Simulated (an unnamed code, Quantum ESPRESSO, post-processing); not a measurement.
Entries from a set of simulations; values are calculated unless marked as measured.

```xyz
24
Lattice="3.320 0.000 0.000 0.000 3.320 0.000 0.000 0.000 38.570" Properties=species:S:1:pos:R:3 pbc="T T T" subject="2 layers of CaO(001) between Ta(100) leads: ballistic transmission" method="plane-wave DFT, PBE, JTH PAW pseudopotentials (and 3 further levels or steps)" program="Quantum ESPRESSO 7.5, the unnamed code and post-processing" settings_of_one_run="cutoff 45 Ry, smearing, Marzari-Vanderbilt smearing, smearing width 0.01 Ry, SCF threshold 1.00e-7 Ry, jth-pbe-2.0 potentials, 7×7×1 k-mesh, mpi ranks 4, pools 2, omp threads 1, 2 layers" notes="Points with over 2.5 times the mean carry 64 % of T, so the mean leans on few points, and the mesh was not tested. The geometry is as built, not relaxed, and the leads are short. A semilocal barrier gap is too small, so real barriers mostly pass less. Spin-orbit coupling is left out; depending on the atoms that carry the levels of interest, it can split and shift them by tenths of an eV to an eV or more." conductance_from_t_at_the_fermi_level_a_cell="0.218 G₀" conductance_per_area="153 S/μm²" lead_channels_per_spin="2.60" the_same_conductance_by_dft="0.182 G₀"
Ta    0.000    0.000    0.000
Ta    1.660    1.660    1.660
Ta    0.000    0.000    3.320
Ta    1.660    1.660    4.980
Ta    0.000    0.000    6.640
Ta    1.660    1.660    8.300
Ta    0.000    0.000    9.960
Ta    1.660    1.660   11.620
Ta    0.000    0.000   13.280
Ta    1.660    1.660   14.940
O     1.660    1.660   17.240
Ca    0.000    0.000   17.240
O     0.000    0.000   19.670
Ca    1.660    1.660   19.670
Ta    0.000    0.000   21.970
Ta    1.660    1.660   23.630
Ta    0.000    0.000   25.290
Ta    1.660    1.660   26.950
Ta    0.000    0.000   28.610
Ta    1.660    1.660   30.270
Ta    0.000    0.000   31.930
Ta    1.660    1.660   33.590
Ta    0.000    0.000   35.250
Ta    1.660    1.660   36.910
```

Measured cost of this study's runs, whether or not they are used above (PBE, CaTa10O, 24 atoms), on shared hosts:

| program | run | k-mesh | cutoff | hardware | wall time |
| --- | --- | --- | --- | --- | --- |
| unnamed code | SCF and transmission | 7×7×1 | 420 eV | 4 threads of Arm Neoverse V1 | 51 s |

Each time is that of one step. Some steps read the files of earlier runs, which need not all be listed here.

[Logs are printed without paths, hosts, clocks, repeated set-up lines and the standing remarks that a program may print on its own settings, such as how far it seeks lower states.]

[Hosts, paths, dates, database ids (printed as entryN), source tags and the programs' standing remarks are cut or masked in the printed files.]

[Maps of the electrostatic potential energy from the unnamed code leave out the sawtooth potential of an applied field or a dipole correction, so their vacuum need not be flat; planar profiles and work functions include it.]
